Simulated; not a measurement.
```xyz
3
Lattice="3.660 0.000 0.000 -1.830 3.169 0.000 0.000 0.000 20.928" Properties=species:S:1:pos:R:3 subject="1T-SnS2 monolayer in a perpendicular field" method="plane-wave DFT, r2SCAN-D4, built-in PAW (set soft_1); PAW set soft_1 (and 10 further levels or steps)" program="unnamed code" settings_of_one_run="cutoff 500 eV, 18×18×1 k-mesh, smearing width 0.02585 eV, 1 layers, stack 1T-SnS2 monolayer, PAW set soft 1" cost="19 runs, 5.1 min in all on 4 threads of Arm Neoverse V1, shared host (the runs of this entry)" notes="The program’s warnings: xc potential rough in thin density. Across the functionals the thickness runs from 4.68 to 4.77 Å; those runs use a coarser k-mesh, so they are to be compared with each other. Semilocal functionals give gaps that are too small, and excitons are not included. Spin-orbit coupling is left out, which matters for the bands of elements this heavy." gap_without_field="1.97 eV" ionisation_energy_upper_face="7.11 eV" electron_affinity_upper_face="5.14 eV" equivalent_conductor_thickness_atoms_held="4.69 Å" equivalent_conductor_thickness_atoms_relaxed="4.80 Å" equivalent_conductor_thickness_lda="4.77 Å" equivalent_conductor_thickness_pbe="4.74 Å" equivalent_conductor_thickness_r2scan="4.69 Å" equivalent_conductor_thickness_hse06="4.68 Å"
S     1.830    1.056    9.000
Sn    0.000    0.000   10.464
S     0.000    2.113   11.928
```

[Logs are printed without paths, hosts, clocks, repeated set-up lines and the standing remarks that a program may print on its own settings, such as how far it seeks lower states.]

[Hosts, paths, dates, database ids (printed as entryN), source tags and the programs' standing remarks are cut or masked in the printed files.]

[Maps of the electrostatic potential energy from the program leave out the sawtooth potential of an applied field or a dipole correction, so their vacuum need not be flat; planar profiles and work functions include it.]
